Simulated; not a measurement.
## Quasiparticle gap of GaS/GaS (GaSe type bilayer)

Aim: the quasiparticle gap of GaS/GaS (GaSe type bilayer), starting from PBE.

Program: an electronic-structure code. Level of theory: PBE, then G0W0 on it, plane waves, PAW. Results are calculated unless marked as measured.

**1. The structure**

The cell holds 8 atoms: 4 Ga and 4 S. Its edges and angles: a = 3.593 Å, b = 3.593 Å, c = 47.900 Å, α = 90.0°, β = 90.0°, γ = 120.0°. Regions: layer 1 (GaS), 4 atoms (2 Ga and 2 S); layer 2 (GaS), 4 atoms (2 Ga and 2 S). Vacuum lies along c.

The structure was relaxed with PBE-D3(BJ). The runs that relaxed it are not among those shown. The Coulomb interaction is cut off across the vacuum.

**2. Bands along the symmetry lines**

Levels along a band path, at the cheap level, show where the edges lie and whether the meshes to come will hold them.

This step: DFT, PBE, plane waves, PAW; PAW set soft_1.

Input file input.yaml:

```yaml
crystal:
  lattice:
    - [3.5934401133, 0.0, 0.0]
    - [-1.7967200567, 3.1120104251, 0.0]
    - [0.0, 0.0, 47.9]
  atoms:
    - { symbol: Ga, position: [0.3333333333, 0.6666666667, 0.4452408482] }
    - { symbol: Ga, position: [0.3333333333, 0.6666666667, 0.3941073508] }
    - { symbol: S, position: [0.6666666667, 0.3333333333, 0.4679390523] }
    - { symbol: S, position: [0.6666666667, 0.3333333333, 0.3713227471] }
    - { symbol: Ga, position: [0.0, 0.0, 0.6058921626] }
    - { symbol: Ga, position: [0.0, 0.0, 0.5547562078] }
    - { symbol: S, position: [0.3333333333, 0.6666666667, 0.6286772529] }
    - { symbol: S, position: [0.3333333333, 0.6666666667, 0.5320696452] }
  periodic: [true, true, false]
kpoints:
  mp_grid: { grid: [6, 6, 1] }
  band_path:
    path:
      - [0, 0, 0]
      - [0.5, 0, 0]
      - [0.3333333333333, 0.3333333333333, 0]
      - [0, 0, 0]
    npoints: 10
hamiltonian:
  xc: pbe
  pseudopotentials: { kind: paw, paw: { folder: soft_1 } }
scf:
  occupations: { method: fermi_dirac, width: 0.02 }
  n_extra_bands: 6
output:
  eigenvalues: true
  write_density: true
  write_potential: true
  elf: true
  volumetric_format: npy
```

Started as:

```bash
$ dft run input.yaml --threads 4 --pin off --max-ram 17510MiB --backend cpu --events-out ev --progress --plain --runs-dir out
```

Numbers of over 12 decimals in the logs are rounded to 6 here.

The log of the run:

```text
scf.n_extra_bands = 6 over 38 filled bands (N_el = 76.0): the run solves 44 bands
Engine: dft, aarch64-unknown-linux-gnu
Pseudopotentials: kind: paw
Pseudopotential: Ga, paw, valence charge 13, recommended cutoff 420 eV (normal), soft_1/Ga.paw
Pseudopotential: S, paw, valence charge 6, recommended cutoff 420 eV (normal), soft_1/S.paw
Functional definition: PBE
  parameter kappa = 0.804
  parameter beta = 0.066725
  exchange = pbe_x(kappa = kappa, mu = beta*pi^2/3)
  correlation = pbe_c(beta = beta)
Crystal: 8 atoms, lattice volume = 535.657 Å³
Basis set: ecut = 420 eV, 10277 PW (Γ)
Bands: 44, of which v1, the nominal top of the filled ones, is band 38 counted from 1 (37 counted from 0)
Symmetry: 6 space group operations
Space group: P3m1 (ITA 156), of the structure as read, at distance tolerance 8.1e-5 Å
k-points: 7 of 36 (time reversal used)
Non-local potential: Ga, projectors of the file, l = 0: 2, l = 1: 2, l = 2: 3, l = 3: 1
Non-local potential: S, projectors of the file, l = 0: 2, l = 1: 2, l = 2: 1
PAW form: soft (Blöchl's): semilocal exchange-correlation on the pseudo side does not see the compensation charge
PAW one-centre angular grid: Ga, 590 points (default); XC on 64 Gauss nodes
PAW one-centre angular grid: S, 110 points (default); XC on 64 Gauss nodes
Initial density: superposition of atomic densities (neutral atoms: chi_scale 0, normalization atom)
Initial wavefunctions: pseudopotential atomic-orbital guess
Functional: x = pbe(κ = 0.804, μ = 0.219515), c = pbe(β = 0.066725)
SCF iter   1: F=—  HF=-18746.399426 eV  |F-HF|=—  |Δ(HF+E_count)|=         —  Δρ=2.50e-2  dr2=3.81e0  ethr=3.10e-3  ⟨swp⟩=12.7  Hψ=1860  notcnv=0
preconditioner: auto → Resta (q_TF=auto, 1.970 Å⁻¹)  ε∞=2.1  [insulator: Δε(μ)=2.344 eV  Ē_g=13.324 eV  σ=0.020 eV  W_gap=1.00  n_scr=30 (ndim 8)  ℏωp=14.0 eV  f_vac=0.666  D(μ)=0.00/eV (n_scr^D=0)  ε∞_Penn≈2.1  vacuum switching on, ρ_ref=1.3e-2 e/Å³]
SCF iter   2: F=—  HF=-18745.588469 eV  |F-HF|=—  |Δ(HF+E_count)|=   8.11e-1  Δρ=1.31e-2  dr2=7.33e-1  ethr=3.10e-3  ⟨swp⟩=4.7  Hψ=797  notcnv=0  defer=14
SCF iter   3: F=—  HF=-18745.535925 eV  |F-HF|=—  |Δ(HF+E_count)|=   5.25e-2  Δρ=5.72e-3  dr2=1.58e-1  ethr=9.64e-4  ⟨swp⟩=4.6  Hψ=711  notcnv=0  defer=14
SCF iter   4: F=—  HF=-18745.527851 eV  |F-HF|=—  |Δ(HF+E_count)|=   8.07e-3  Δρ=1.59e-3  dr2=8.85e-3  ethr=2.09e-4  ⟨swp⟩=3.6  Hψ=710  notcnv=0  defer=14
SCF iter   5: F=—  HF=-18745.528765 eV  |F-HF|=—  |Δ(HF+E_count)|=   9.13e-4  Δρ=4.60e-4  dr2=2.55e-3  ethr=1.16e-5  ⟨swp⟩=3.0  Hψ=795  notcnv=0  defer=14
SCF iter   6: F=—  HF=-18745.528164 eV  |F-HF|=—  |Δ(HF+E_count)|=   6.00e-4  Δρ=1.97e-4  dr2=5.13e-4  ethr=3.36e-6  ⟨swp⟩=2.6  Hψ=631  notcnv=0  defer=14
SCF iter   7: F=—  HF=-18745.528209 eV  |F-HF|=—  |Δ(HF+E_count)|=   4.47e-5  Δρ=1.01e-4  dr2=1.24e-4  ethr=6.75e-7  ⟨swp⟩=3.6  Hψ=625  notcnv=0  defer=14
SCF iter   8: F=—  HF=-18745.528251 eV  |F-HF|=—  |Δ(HF+E_count)|=   4.19e-5  Δρ=4.18e-5  dr2=1.95e-5  ethr=1.63e-7  ⟨swp⟩=2.7  Hψ=502  notcnv=0  defer=14
SCF iter   9: F=—  HF=-18745.528364 eV  |F-HF|=—  |Δ(HF+E_count)|=   1.13e-4  Δρ=2.17e-5  dr2=2.67e-5  ethr=2.57e-8  ⟨swp⟩=2.4  Hψ=579  notcnv=0  defer=14
SCF iter  10: F=—  HF=-18745.528361 eV  |F-HF|=—  |Δ(HF+E_count)|=   2.41e-6  Δρ=4.36e-6  dr2=2.00e-7  ethr=2.57e-8  ⟨swp⟩=2.0  Hψ=351  notcnv=0  defer=14
SCF iter  11: F=-18745.528361 eV  HF=-18745.528361 eV  |F-HF|=3.20e-8  |Δ(HF+E_count)|=   1.93e-8  Δρ=1.64e-6  dr2=3.82e-8  ethr=1.32e-10  ⟨swp⟩=16.3  Hψ=1388  notcnv=0
SCF 1 converged in 11 iterations: F = -18745.528361 eV  dr2 = 3.82e-8
  greatest PAW one-centre occupation: 0.995 electrons in one spin orbital (limit 2), on the Ga atom at site 1 (counted from 0), in its partial waves of l = 2
NSCF: frozen V_eff on 31 k-points
WARN: The output density's exchange-correlation potential varies sharply where the density is thin. Do not read a vacuum level from v_tot or v_xc, or from such a field of the output density. On a cell that repeats whose density bears no net charge and no dipole along the vacuum's axis use v_es (v_loc + v_h of the components); under efield.dipole_correction with no amplitude use v_es + v_field, which holds any externa [...]
SCF converged after 11 iterations
Free energy (F): -18745.528361 eV
Harris-Foulkes:  -18745.528361 eV  (|F-HF|=3.20e-8)
Internal energy: -18745.528361 eV  (E = F + TS)
E sigma→0 (E₀):  -18745.528361 eV
Fermi energy:    -4.910313 eV
--- Per-component energies (eV) ---
  E_band       = -1219.091847
  E_kinetic    = 867.845450
  E_local      = -340301.957474  (includes V_loc(G=0)·N_el)
  E_nonlocal   = -233.489368
  E_hartree    = 170334.157550
  E_xc         = -607.605285
  E_vxc        = -552.844219  (∫ρ·V_xc dr)
  E_paw        = -10400.399727  (= ΣΔE_a)
  E_vpaw       = -1666.961098  (= ΣTr[D̂ρ^β])
  E_aug_tail   = -0.000846  (compensation charges beyond the density's cutoff)
  E_ewald      = 161595.921338
  E_smearing   = -0.000000  (= −TS)
  E_closure    = 0.000000  (closes the sum)
  Σ components = -18745.528361   (vs F -18745.528361, Δ=0.00e0)
--- Band table (eV; the first three rows and the last of 7) ---
  k-point 0: bands = [... 34 lower, -6.9854, -6.9854, -6.6818, -5.9588, -3.7870, -3.4098, -2.6596, -2.5853, ... 2 higher]
  k-point 1: bands = [... 34 lower, -7.3772, -7.3245, -6.4452, -5.9875, -2.7804, -2.6629, -2.3795, -2.3100, ... 2 higher]
  k-point 2: bands = [... 34 lower, -7.9634, -7.8926, -6.7739, -6.6393, -3.6159, -3.3995, -3.1041, -2.9720, ... 2 higher]
  k-point 6: bands = [... 34 lower, -7.9209, -7.8506, -7.6236, -7.5291, -3.5627, -3.5065, -2.3891, -2.3828, ... 2 higher]
```

It took 29 s on 4 threads of Arm Neoverse N1, shared host; peak memory 1.1 GiB; 1.9 min of CPU time.

Numbers from this step:

```yaml
filled_bands: 38
gap: 2.074 eV
valence_top_at: k = (0.100, 0.000, 0.000)
conduction_bottom_at: M
least_direct_gap: 2.172 eV
cell_height: 47.9 Å
thickness_between_outer_atoms: 12.33 Å
ionisation_potential_top_face: 5.938 eV
electron_affinity_top_face: 3.864 eV
```

The gap is indirect, with the least direct gap 0.10 eV higher.

Electronic bands along the path, in eV, zero at the top of the highest nominally filled band:

| point | band 35 | band 36 | band 37 | band 38 | band 39 | band 40 | band 41 | band 42 |
| --- | --- | --- | --- | --- | --- | --- | --- | --- |
| Γ | -1.05 | -1.05 | -0.75 | -0.03 | 2.14 | 2.52 | 3.27 | 3.35 |
| halfway | -1.76 | -1.69 | -0.55 | -0.29 | 2.81 | 2.96 | 3.18 | 3.28 |
| M | -2.21 | -2.12 | -1.57 | -1.45 | 2.07 | 2.17 | 2.45 | 2.57 |
| halfway | -2.13 | -1.95 | -1.52 | -1.48 | 2.60 | 2.65 | 3.10 | 3.27 |
| K | -1.99 | -1.92 | -1.69 | -1.60 | 2.37 | 2.42 | 3.54 | 3.55 |
| halfway | -2.30 | -2.17 | -0.56 | -0.41 | 3.37 | 3.44 | 3.59 | 3.71 |
| Γ | -1.05 | -1.05 | -0.75 | -0.03 | 2.14 | 2.52 | 3.27 | 3.35 |

ELF in the ca plane at fractional y = 0.667, with atoms of Ga and S within 0.2 Å of it. It is the smooth field of the valence electrons, not physical close to the nuclei.

Values, 5 rows by 16 columns, each cell a mean:
```
0.00 0.00 0.00 0.00 0.00 0.08 0.50 0.72 0.52 0.12 0.10 0.48 0.72 0.35 0.06 0.23
0.00 0.00 0.00 0.00 0.00 0.04 0.33 0.61 0.42 0.26 0.27 0.39 0.61 0.22 0.31 0.57
0.00 0.00 0.00 0.00 0.00 0.00 0.04 0.20 0.15 0.35 0.41 0.14 0.21 0.08 0.80 0.59
0.00 0.00 0.00 0.00 0.00 0.00 0.02 0.14 0.10 0.31 0.37 0.08 0.15 0.10 0.86 0.33
0.00 0.00 0.00 0.00 0.00 0.02 0.18 0.44 0.31 0.36 0.39 0.29 0.45 0.12 0.55 0.76
```
Columns run along c (16.0 Å, from fractional 0.22 to 0.55 of the cell), rows up along a (3.6 Å). Atoms in or near the plane, at fractional coordinates: Ga at (0.45, 0.33), Ga at (0.39, 0.33), S at (0.53, 0.33).

Valence density in the ca plane at fractional y = 0.667, with atoms of Ga and S within 0.2 Å of it. It is the smooth field of the valence electrons, not physical close to the nuclei.

Values in e/Å³, 5 rows by 16 columns, each cell a mean:
```
 0  0  0  0  0  0  0  0  0  0  0  0  0  0  0  0
 0  0  0  0  0  0  0  0  0  0  0  0  0  0  0  0
 0  0  0  0  0  0  0  0  5  2  1  6  0  0  0  1
 0  0  0  0  0  0  0  0 13  3  2 14  0  0  1  1
 0  0  0  0  0  0  0  0  1  0  0  1  0  0  0  1
```
Columns run along c (16.0 Å, from fractional 0.22 to 0.55 of the cell), rows up along a (3.6 Å). Atoms in or near the plane, at fractional coordinates: Ga at (0.45, 0.33), Ga at (0.39, 0.33), S at (0.53, 0.33).

**3. The quasiparticle correction**

Now the one-shot GW correction: screening in the RPA, then the self-energy of the levels asked for. This step takes PAW set soft_1 files.

This step: G0W0 on PBE, plane waves, PAW; PAW set soft_1.

input.yaml, the sections that differ from step 2:

```yaml
kpoints:
  mp_grid: { grid: [6, 6, 1] }
scf:
  occupations: { method: fixed }
  convergence: { dr2_threshold: 1.0e-10 }
gw:
  n_empty_bands: 496
  ecut_chi: 55.0
  qp_bands: [v2, c2]
  qp_kpoints: band_edges
  screening: { model: contour_deformation }
# crystal, hamiltonian: as in step 2
# output: removed
```

The log of the run:

```text
[...]
Crystal: 8 atoms, lattice volume = 535.657 Å³
Basis set: ecut = 420 eV, 10277 PW (Γ)
Bands: 46, of which v1, the nominal top of the filled ones, is band 38 counted from 1 (37 counted from 0)
Symmetry: 6 space group operations
[...]
k-points: 7 of 36 (time reversal used)
[...]
SCF iter   1: F=—  HF=-18746.394880 eV  |F-HF|=—  |Δ(HF+E_count)|=         —  Δρ=2.49e-2  dr2=3.77e0  ethr=3.10e-3  ⟨swp⟩=6.7  Hψ=1456  notcnv=0  defer=39
[...]
SCF iter  15: F=-18745.528361 eV  HF=-18745.528361 eV  |F-HF|=1.71e-10  |Δ(HF+E_count)|=  1.64e-10  Δρ=4.00e-8  dr2=1.57e-11  ethr=1.00e-12  ⟨swp⟩=3.9  Hψ=875  notcnv=0
SCF 1 converged in 15 iterations: F = -18745.528361 eV  dr2 = 1.57e-11
[...]
NSCF: frozen V_eff on 7 k-points
G₀W₀ screening: q 1/7
[... further progress lines ...]
SCF converged after 15 iterations
Free energy (F): -18745.528361 eV
[...]
Internal energy: -18745.528361 eV  (E = F + TS)
E sigma→0 (E₀):  -18745.528361 eV
Fermi energy:    -5.958820 eV
[...]
--- Band table (eV; the first three rows and the last of 7) ---
  k-point 0: bands = [... 34 lower, -6.9854, -6.9854, -6.6818, -5.9588, -3.7870, -3.4098, -2.6596, -2.5853, ... 4 higher]
  k-point 1: bands = [... 34 lower, -7.3772, -7.3245, -6.4452, -5.9875, -2.7804, -2.6630, -2.3796, -2.3100, ... 4 higher]
  k-point 2: bands = [... 34 lower, -7.9634, -7.8926, -6.7739, -6.6393, -3.6159, -3.3995, -3.1041, -2.9720, ... 4 higher]
  k-point 6: bands = [... 34 lower, -7.9209, -7.8506, -7.6236, -7.5291, -3.5627, -3.5065, -2.3891, -2.3828, ... 4 higher]
  ° read free of the cell's end (the report's vacuum.weakly_bound_levels)
--- G₀W₀: contour deformation, 6 samples at zero and on the imaginary axis and 2 off it, 36 q-points, 496 empty bands' worth ---
  eigenvalues of the whole cell's RPA ε∞ on this k-mesh (on a slab, of 1 + 4πα/V) = 1.2578, 2.9203, 2.9203; static W/v taken at q = 0 is 0.475719
  gw.qp_kpoints: band_edges: 6 of 7 stored k-points solved, in 1 pass; an edge of the gap read off the rows below is read off those points alone
    valence top: of the k-points left out ik 5 came nearest to being solved in a further pass, in band 38 (counted from 1, as in the quasiparticle table): it holds the edge there only if its correction is more favourable than any solved in that band by at least 1.156 eV; those differ by 0.152 eV
    conduction bottom: of the k-points left out ik 5 came nearest to being solved in a further pass, in band 39 (counted from 1, as in the quasiparticle table): it holds the edge there only if its correction is more favourable than any solved in that band by at least 0.565 eV; those differ by 0.564 eV
    ik  band        ε_KS         Σx   Σc(E_QP)       V_xc       Z   E_QP_lin       E_QP  E_QP is
     0    37     -6.6818   -16.3413     1.8096   -13.9172  0.7592    -7.3031    -7.2963  root
     0    38     -5.9588   -16.8389     1.5965   -14.7832  0.7656    -6.4210    -6.4181  root
     0    39     -3.7870   -10.2695    -3.3800   -14.5068  0.7881    -2.9202    -2.9298  root
     0    40     -3.4098   -10.4663    -3.4511   -14.8449  0.7825    -2.4699    -2.4823  root
     1    37     -6.4452   -16.5698     1.7809   -14.2121  0.7622    -7.0274    -7.0220  root
     1    38     -5.9875   -17.1330     1.6961   -14.9581  0.7647    -6.4696    -6.4663  root
     1    39     -2.7804   -10.5680    -3.5988   -15.1500  0.7763    -1.7813    -1.7972  root
     1    40     -2.6630   -10.3522    -3.6392   -14.9878  0.7753    -1.6495    -1.6667  root
     2    37     -6.7739   -16.6579     1.8177   -14.2751  0.7604    -7.3444    -7.3390  root
     2    38     -6.6393   -16.7375     1.7696   -14.4284  0.7621    -7.1834    -7.1788  root
     2    39     -3.6159    -7.6430    -3.3991   -11.5683  0.7917    -3.0860    -3.0897  root
     2    40     -3.3995    -8.0087    -3.4165   -12.0164  0.7873    -2.8031    -2.8082  root
     3    37     -7.5018   -16.0920     1.9180   -13.5445  0.7560    -8.1392    -8.1313  root
     3    38     -7.3851   -16.1065     1.8693   -13.6260  0.7582    -8.0036    -7.9963  root
     3    39     -3.8572    -8.2910    -3.2678   -12.0626  0.7900    -3.3501    -3.3534  root
     3    40     -3.7629    -8.6175    -3.2806   -12.4995  0.7886    -3.1567    -3.1615  root
     4    37     -6.4868   -16.8218     1.7826   -14.4902  0.7624    -7.0407    -7.0359  root
     4    38     -6.3429   -17.0921     1.7841   -14.7960  0.7627    -6.8589    -6.8549  root
     4    39     -2.5570    -8.1644    -3.5667   -12.3645  0.7801    -1.9167    -1.9236  root
     4    40     -2.4878    -8.3010    -3.5889   -12.5429  0.7779    -1.8272    -1.8349  root
     6    37     -7.6236   -15.8717     1.8044   -13.4309  0.7625    -8.2675    -8.2600  root
     6    38     -7.5291   -16.4498     1.9527   -13.8951  0.7587    -8.1378    -8.1311  root
     6    39     -3.5627    -7.3657    -3.2705   -11.0550  0.7885    -3.1415    -3.1439  root
     6    40     -3.5065    -7.4342    -3.2758   -11.1301  0.7877    -3.0839    -3.0864  root
```

The job ended after 19 min (4 threads; peak memory 6.9 GiB).

Numbers from this step:

```yaml
bands_summed: 534
plane_waves_in_the_screening_matrix: 489
q_points_in_the_mesh: 36
g0w0_gap_on_the_mesh: 3.065 eV
k_of_the_valence_top: 0, 0, 0
k_of_the_conduction_bottom: 0, -0.5, 0
starting_gap_on_the_mesh: 2.102 eV
z_at_the_valence_top: 0.7656
z_at_the_conduction_bottom: 0.7900
least_direct_g0w0_gap_on_the_computed_points: 3.488 eV
```

The gap on the mesh goes from 2.10 eV to 3.06 eV, a correction of +0.96 eV. Between the two edge states, bare exchange in place of the xc potential would open the gap by 5.83 eV, and correlation takes back 4.86 eV. The start differs from the 2.07 eV found before because this mesh misses an edge.

Limits: finite bands, cutoff and mesh; coarse mesh for a sheet; no spin-orbit coupling. v1 is the top filled band, c1 the lowest empty one. The levels before and after the correction (eV, zero at the valence-band top of each column):

|  | conduction bottom | valence top |
| --- | --- | --- |
| Kohn-Sham | 2.10 | 0.00 |
| G0W0 | 3.06 | 0.00 |

|  | level | occupation | energy (eV) |
| --- | --- | --- | --- |
| Kohn-Sham | Γ v2 | 2 | -0.723 |
| Kohn-Sham | Γ v1 | 2 | 0.000 |
| Kohn-Sham | Γ c1 | 0 | 2.172 |
| Kohn-Sham | Γ c2 | 0 | 2.549 |
| Kohn-Sham | (0 -0.5 0) v2 | 2 | -1.543 |
| Kohn-Sham | (0 -0.5 0) v1 | 2 | -1.426 |
| Kohn-Sham | (0 -0.5 0) c1 | 0 | 2.102 |
| Kohn-Sham | (0 -0.5 0) c2 | 0 | 2.196 |
| G0W0 | Γ v2 | 2 | -0.878 |
| G0W0 | Γ v1 | 2 | 0.000 |
| G0W0 | Γ c1 | 0 | 3.488 |
| G0W0 | Γ c2 | 0 | 3.936 |
| G0W0 | (0 -0.5 0) v2 | 2 | -1.713 |
| G0W0 | (0 -0.5 0) v1 | 2 | -1.578 |
| G0W0 | (0 -0.5 0) c1 | 0 | 3.065 |
| G0W0 | (0 -0.5 0) c2 | 0 | 3.257 |

(Continued in part 2 of 2.)

[Paths, hosts, dates, memory and timing lines, banners, echoed tables and standing remarks are left out of the program output.]

[Logs are printed without paths, hosts, clocks, repeated set-up lines and the standing remarks that a program may print on its own settings, such as how far it seeks lower states.]

[Runs of the session that timed out or met a known fault of the program may be left out.]

[Cells called generated may have been cut or substituted from an entry of the Crystallography Open Database or the Materials Project.]

[Hosts, paths, dates, database ids (printed as entryN), source tags and the programs' standing remarks are cut or masked in the printed files.]
